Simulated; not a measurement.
# Photoemission of amorphous ZrO2, part 2 of 7

How wide do site differences make the core lines of amorphous ZrO2?

DFT, PBEsol, plane-wave PAW, default files, scalar-relativistic.

So far: Starting point; Relaxation.

## (3) Dynamics at 3500 K

A short run with the thermostat set to 3500 K, starting from rest and too brief to equilibrate, lets the random network rearrange; the cutoff and mesh are cut down, since only a plausible structure is wanted. It starts from the last accepted geometry of the run before, which hadn't met its force target.

File input.yaml:

```yaml
crystal:
  lattice:
    - [8.1976756588, 0.0, 0.0]
    - [0.0, 8.1976756588, 0.0]
    - [0.0, 0.0, 8.1976756588]
  atoms:
    - { symbol: Zr, position: [0.46376463, 0.32846408, 0.4568079] }
    - { symbol: Zr, position: [0.34956945, 0.968521, 0.66004075] }
    - { symbol: Zr, position: [1.00399886, 0.41290204, 0.91706544] }
    - { symbol: Zr, position: [0.66625812, 0.85805078, 0.8684092] }
    - { symbol: Zr, position: [0.93179827, 0.72460478, 0.58174014] }
    - { symbol: Zr, position: [0.46912127, 0.91604759, 0.29095235] }
    - { symbol: Zr, position: [0.55299492, 0.52836245, 0.77824962] }
    - { symbol: Zr, position: [0.86962211, 0.40058611, 0.38619484] }
    - { symbol: Zr, position: [0.41610685, 0.18717769, 0.94456225] }
    - { symbol: Zr, position: [0.73353854, 0.17714277, 0.66932826] }
    - { symbol: Zr, position: [0.13503864, 0.81026309, -0.03539235] }
    - { symbol: Zr, position: [0.43283452, 0.58261783, 0.15781425] }
    - { symbol: Zr, position: [0.85996083, 0.8040462, 0.1895236] }
    - { symbol: Zr, position: [0.13885253, 0.18399472, 0.23586771] }
    - { symbol: O, position: [0.14132335, 0.82527881, 0.7056316] }
    - { symbol: O, position: [0.33796507, 0.56302362, 0.9342841] }
    - { symbol: O, position: [0.09403666, 0.56565095, 0.43261885] }
    - { symbol: O, position: [0.6449777, -0.06704535, 0.14789265] }
    - { symbol: O, position: [0.19202467, 0.57656599, 0.83497924] }
    - { symbol: O, position: [0.66747274, 0.41939949, 0.57196066] }
    - { symbol: O, position: [0.18848965, 0.26305383, 0.97508017] }
    - { symbol: O, position: [1.04883986, -0.03883076, 0.1998353] }
    - { symbol: O, position: [0.33793457, 0.05176992, 0.1338494] }
    - { symbol: O, position: [0.47538268, 0.77454333, 0.71195656] }
    - { symbol: O, position: [0.67156536, 0.18670951, 0.40583125] }
    - { symbol: O, position: [0.89608144, 0.892806, 0.94900595] }
    - { symbol: O, position: [0.37639889, 0.37868441, 0.67044773] }
    - { symbol: O, position: [0.9795873, 0.52593079, 0.69853056] }
    - { symbol: O, position: [0.77521084, 0.93817361, 0.63459598] }
    - { symbol: O, position: [0.12299718, -0.00115789, 0.76420991] }
    - { symbol: O, position: [0.79803255, 0.65088364, 0.37387] }
    - { symbol: O, position: [0.62668971, 0.64624306, 1.03278482] }
    - { symbol: O, position: [0.10285171, 0.73491698, 0.38186715] }
    - { symbol: O, position: [-0.07828073, 0.23634712, 0.78276261] }
    - { symbol: O, position: [1.03424987, 0.24334691, 0.44856752] }
    - { symbol: O, position: [0.46602319, 0.67970718, 0.36968686] }
    - { symbol: O, position: [0.34863419, 0.09171319, 0.44451356] }
    - { symbol: O, position: [0.62142249, 0.31005337, 0.88745607] }
    - { symbol: O, position: [0.35198416, 0.36145856, 0.2408945] }
    - { symbol: O, position: [1.00247379, 0.63780152, 0.07299935] }
    - { symbol: O, position: [0.93778631, 0.33342024, 0.16171974] }
    - { symbol: O, position: [0.74555438, 0.66461924, 0.76544904] }
kpoints:
  mp_grid: { grid: [1, 1, 1] }
scf:
  occupations: { method: fermi_dirac, width: 0.1 }
  n_extra_bands: 27
hamiltonian:
  xc: pbesol
  pseudopotentials: { kind: paw }
output:
  forces: true
basis:
  ecutwfc: 320
md:
  timestep: 1.5
  n_steps: 150
  ensemble: nvt_langevin
  temperature: 3500
  seed: 2
```

Run with:

```bash
$ dft run input.yaml --threads 8 --pin off --max-ram 40960MiB --backend cuda --events-out ev --progress --plain --runs-dir out
```

Numbers of over 12 decimals in the logs are rounded to 6 here.

The program printed:

```text
Warning: md: disabling space-group detection — thermal motion breaks the input geometry's symmetry, so no spatial operation reduces the k-mesh or symmetrises the density; time reversal is kept, so that k and −k are solved as one point where they differ and the mesh holds both, and exact exchange and, on two spinor components, a DFT+U term hold to it where the run has them: on two components no moment then forms, and  [...]
[...]
Crystal: 42 atoms, lattice volume = 550.899 Å³
Basis set: ecut = 320 eV, 7123 PW (Γ), exchange–correlation on 96×96×96 points (8 copies of the dense FFT grid, shifted against one another)
Bands: 195, of which v1, the nominal top of the filled ones, is band 168 counted from 1 (167 counted from 0)
Symmetry: 1 space group operations
k-points: 1
[...]
SCF iter   1: F=—  HF=-73535.038700 eV  |F-HF|=—  |Δ(HF+E_count)|=         —  Δρ=2.69e-2  dr2=3.25e0  ethr=1.77e-3  ⟨swp⟩=6.0  Hψ=767  notcnv=0
[...]
SCF iter   2: F=—  HF=-73536.253011 eV  |F-HF|=—  |Δ(HF+E_count)|=    1.21e0  Δρ=3.90e-2  dr2=8.11e0  ethr=9.67e-4  ⟨swp⟩=4.0  Hψ=394  notcnv=0  recentre
[...]
SCF iter  16: F=-73534.401658 eV  HF=-73534.401658 eV  |F-HF|=2.32e-8  |Δ(HF+E_count)|=   7.19e-9  Δρ=2.05e-6  dr2=3.37e-8  ethr=1.25e-11  ⟨swp⟩=4.0  Hψ=573  notcnv=0
SCF 1 converged in 16 iterations: F = -73534.401658 eV  dr2 = 3.37e-8
[...]
md step     0: t =     0.00 fs  T =     0.0 K  F+E_penalty+E_count = -73534.40165805 eV  E_kin = 0.000000 eV  (16 SCF iters)
[...]
SCF 2 converged in 10 iterations: F = -73534.412459 eV  dr2 = 3.79e-8
md step     1: t =     1.50 fs  T =   124.4 K  F+E_penalty+E_count = -73534.41245855 eV  E_kin = 0.675328 eV  (10 SCF iters)
[...]
md step     3: t =     4.50 fs  T =   388.1 K  F+E_penalty+E_count = -73534.42081696 eV  E_kin = 2.107121 eV  (12 SCF iters)
[... from here on, the SCF cycles and remarks between the steps are left out ...]
md step     5: t =     7.50 fs  T =   489.4 K  F+E_penalty+E_count = -73534.35058306 eV  E_kin = 2.657128 eV  (11 SCF iters)
md step     7: t =    10.50 fs  T =   589.4 K  F+E_penalty+E_count = -73534.11578471 eV  E_kin = 3.199791 eV  (9 SCF iters)
md step     9: t =    13.50 fs  T =   783.9 K  F+E_penalty+E_count = -73533.68399827 eV  E_kin = 4.255941 eV  (11 SCF iters)
md step    11: t =    16.50 fs  T =   865.9 K  F+E_penalty+E_count = -73533.26875631 eV  E_kin = 4.700955 eV  (10 SCF iters)
md step    13: t =    19.50 fs  T =  1193.1 K  F+E_penalty+E_count = -73533.28878639 eV  E_kin = 6.477306 eV  (9 SCF iters)
md step    15: t =    22.50 fs  T =  1329.6 K  F+E_penalty+E_count = -73533.71380235 eV  E_kin = 7.218041 eV  (8 SCF iters)
md step    17: t =    25.50 fs  T =  1398.6 K  F+E_penalty+E_count = -73533.99984391 eV  E_kin = 7.592658 eV  (8 SCF iters)
md step    19: t =    28.50 fs  T =  1401.9 K  F+E_penalty+E_count = -73533.99781112 eV  E_kin = 7.610632 eV  (9 SCF iters)
md step    21: t =    31.50 fs  T =  1620.0 K  F+E_penalty+E_count = -73533.85510912 eV  E_kin = 8.794702 eV  (9 SCF iters)
md step    23: t =    34.50 fs  T =  1885.5 K  F+E_penalty+E_count = -73533.88682802 eV  E_kin = 10.236089 eV  (8 SCF iters)
md step    25: t =    37.50 fs  T =  2128.8 K  F+E_penalty+E_count = -73534.25598892 eV  E_kin = 11.557250 eV  (8 SCF iters)
md step    27: t =    40.50 fs  T =  2329.3 K  F+E_penalty+E_count = -73534.51197720 eV  E_kin = 12.645324 eV  (8 SCF iters)
md step    29: t =    43.50 fs  T =  2381.3 K  F+E_penalty+E_count = -73534.56832043 eV  E_kin = 12.927854 eV  (8 SCF iters)
md step    31: t =    46.50 fs  T =  2503.7 K  F+E_penalty+E_count = -73534.60707837 eV  E_kin = 13.592192 eV  (8 SCF iters)
md step    32: t =    48.00 fs  T =  2710.6 K  F+E_penalty+E_count = -73534.58976017 eV  E_kin = 14.715840 eV  (8 SCF iters)
md step    33: t =    49.50 fs  T =  2858.4 K  F+E_penalty+E_count = -73534.44798004 eV  E_kin = 15.518119 eV  (8 SCF iters)
md step    34: t =    51.00 fs  T =  2789.7 K  F+E_penalty+E_count = -73534.13953232 eV  E_kin = 15.145048 eV  (8 SCF iters)
md step    35: t =    52.50 fs  T =  2686.0 K  F+E_penalty+E_count = -73533.66312857 eV  E_kin = 14.581950 eV  (9 SCF iters)
md step    36: t =    54.00 fs  T =  2603.4 K  F+E_penalty+E_count = -73533.07390338 eV  E_kin = 14.133771 eV  (9 SCF iters)
md step    37: t =    55.50 fs  T =  2455.2 K  F+E_penalty+E_count = -73532.52325308 eV  E_kin = 13.328992 eV  (8 SCF iters)
md step    38: t =    57.00 fs  T =  2527.0 K  F+E_penalty+E_count = -73532.04646271 eV  E_kin = 13.718702 eV  (9 SCF iters)
md step    39: t =    58.50 fs  T =  2505.8 K  F+E_penalty+E_count = -73531.68680647 eV  E_kin = 13.603928 eV  (9 SCF iters)
md step    40: t =    60.00 fs  T =  2592.4 K  F+E_penalty+E_count = -73531.44017005 eV  E_kin = 14.073839 eV  (11 SCF iters)
md step    41: t =    61.50 fs  T =  2669.2 K  F+E_penalty+E_count = -73531.21980397 eV  E_kin = 14.491107 eV  (9 SCF iters)
md step    42: t =    63.00 fs  T =  2487.4 K  F+E_penalty+E_count = -73530.91249292 eV  E_kin = 13.503792 eV  (8 SCF iters)
md step    43: t =    64.50 fs  T =  2509.5 K  F+E_penalty+E_count = -73530.55568083 eV  E_kin = 13.623732 eV  (8 SCF iters)
md step    44: t =    66.00 fs  T =  2437.6 K  F+E_penalty+E_count = -73530.25514464 eV  E_kin = 13.233646 eV  (8 SCF iters)
md step    45: t =    67.50 fs  T =  2300.0 K  F+E_penalty+E_count = -73530.03388021 eV  E_kin = 12.486545 eV  (8 SCF iters)
md step    46: t =    69.00 fs  T =  2375.8 K  F+E_penalty+E_count = -73529.95505089 eV  E_kin = 12.897979 eV  (9 SCF iters)
md step    47: t =    70.50 fs  T =  2443.6 K  F+E_penalty+E_count = -73530.07653902 eV  E_kin = 13.266360 eV  (8 SCF iters)
md step    48: t =    72.00 fs  T =  2508.9 K  F+E_penalty+E_count = -73530.31410714 eV  E_kin = 13.620678 eV  (8 SCF iters)
md step    49: t =    73.50 fs  T =  2466.6 K  F+E_penalty+E_count = -73530.57312551 eV  E_kin = 13.391197 eV  (8 SCF iters)
[...]
iter 1 solved again at ethr=2.40e-5 eV; its pass at ethr=3.10e-3 eV (dr2=8.07e-2 eV) is discarded
[...]
SCF iter  11: F=-73530.866496 eV  HF=-73530.866496 eV  |F-HF|=3.58e-9  |Δ(HF+E_count)|=   7.17e-9  Δρ=1.48e-6  dr2=1.13e-8  ethr=1.25e-11  ⟨swp⟩=4.0  Hψ=508  notcnv=0
SCF 51 converged in 11 iterations: F = -73530.866496 eV  dr2 = 1.13e-8
[...]
md step    50: t =    75.00 fs  T =  2468.7 K  F+E_penalty+E_count = -73530.86649577 eV  E_kin = 13.402424 eV  (11 SCF iters)
[...]
SCF iter   1: F=—  HF=-73531.147604 eV  |F-HF|=—  |Δ(HF+E_count)|=         —  Δρ=1.09e-3  dr2=2.44e-3  ethr=8.10e-6  ⟨swp⟩=4.0  Hψ=569  notcnv=0
[...]
SCF iter   2: F=—  HF=-73531.147965 eV  |F-HF|=—  |Δ(HF+E_count)|=   3.61e-4  Δρ=7.76e-4  dr2=4.01e-3  ethr=7.27e-7  ⟨swp⟩=2.0  Hψ=346  notcnv=0
[...]
SCF iter   5: F=—  HF=-73531.147092 eV  |F-HF|=—  |Δ(HF+E_count)|=   9.66e-4  Δρ=4.80e-5  dr2=1.73e-5  ethr=5.15e-8  ⟨swp⟩=2.0  Hψ=306  notcnv=0
[...]
SCF iter   7: F=—  HF=-73531.147086 eV  |F-HF|=—  |Δ(HF+E_count)|=   1.40e-7  Δρ=6.14e-6  dr2=2.07e-7  ethr=4.04e-10  ⟨swp⟩=2.0  Hψ=306  notcnv=0
[...]
SCF iter   9: F=-73531.147086 eV  HF=-73531.147086 eV  |F-HF|=1.02e-8  |Δ(HF+E_count)|=   1.63e-9  Δρ=1.58e-6  dr2=1
```

Elapsed: 35 s, on 1 × NVIDIA GB200 with 8 threads of Arm Neoverse V2, shared host; peak memory 1 GiB.

Rows from the run:

```
time (fs)  T (K)  potential (meV/atom)
      0.0      0                   0.0
     15.0    818                  22.5
     30.0   1468                  10.6
     45.0   2409                  -4.6
     60.0   2592                  70.5
     75.0   2469                  84.2
     90.0   2985                  66.7
    105.0   2989                  93.3
    120.0   3475                  61.3
    135.0   3608                   8.4
    150.0   4017                 -27.1
    165.0   3731                  24.3
    180.0   4241                 -52.4
    195.0   4425                 -95.5
    210.0   3859                 -79.8
    225.0   4232                -125.8
```

Mean square displacement at the end: Zr 0.65 Å², O 1.8 Å².

From the last frames. The pair distribution g(r) by r; read off at these points:

```
r (Å)     O–O    O–Zr  Zr–Zr
 0.04       0       0      0
 0.18       0       0      0
 0.32       0       0      0
 0.47       0       0      0
 0.68       0       0      0
 0.82       0       0      0
 0.97       0       0      0
 1.11       0       0      0
 1.26       0       0      0
 1.40       0       0      0
 1.54       0       0      0
 1.69       0  0.0686      0
 1.90       0    2.64      0
 2.04  0.0933    4.94      0
 2.19   0.489    2.89      0
 2.33    1.18    1.51      0
 2.47   0.859    1.34  0.127
 2.62    1.65   0.881  0.227
 2.76    1.56   0.869  0.204
 2.83    1.75   0.534  0.680
 2.98    1.56   0.286   1.23
 3.12    1.36   0.480  0.961
 3.26    1.01   0.622   1.46
 3.34    1.45   0.543   1.89
 3.41    1.31   0.436   2.75
 3.55    1.17   0.603   1.11
 3.69   0.771   0.543   2.40
 3.84    1.05   0.622   1.43
 3.91    1.10   0.829   1.53
 4.05   0.973   0.819   1.09
 4.20   0.908    1.06  0.531
 4.34   0.838    1.21  0.497
 4.48   0.921    1.59  0.892
 4.63   0.701    1.65  0.728
 4.77   0.874    1.34  0.582
 4.91    1.02    1.13  0.807
 5.06   0.907    1.06  0.793
 5.27    1.09    1.08  0.673
 5.42    1.09   0.777  0.372
 5.56    1.18   0.896  0.656
 5.70    1.29   0.785  0.767
```

Beyond half the shortest lattice vector, 4.1 Å, g(r) counts periodic images.

This step gave:

```
free energy             : -73539.6836 eV
energy at zero smearing : -73539.6819 eV
smearing term TS        : 0.003525 eV
Fermi energy            : 10.43 eV
gap by band count       : 1.403 eV
symmetry operations     : 1
```

(Part 2 of 7 ends here.)

[Logs are printed without paths, hosts, clocks, repeated set-up lines and the standing remarks that a program may print on its own settings, such as how far it seeks lower states.]

[Hosts, paths, dates, database ids (printed as entryN), source tags and the programs' standing remarks are cut or masked in the printed files.]

[Maps of the electrostatic potential energy from the program leave out the sawtooth potential of an applied field or a dipole correction, so their vacuum need not be flat; work functions include it.]
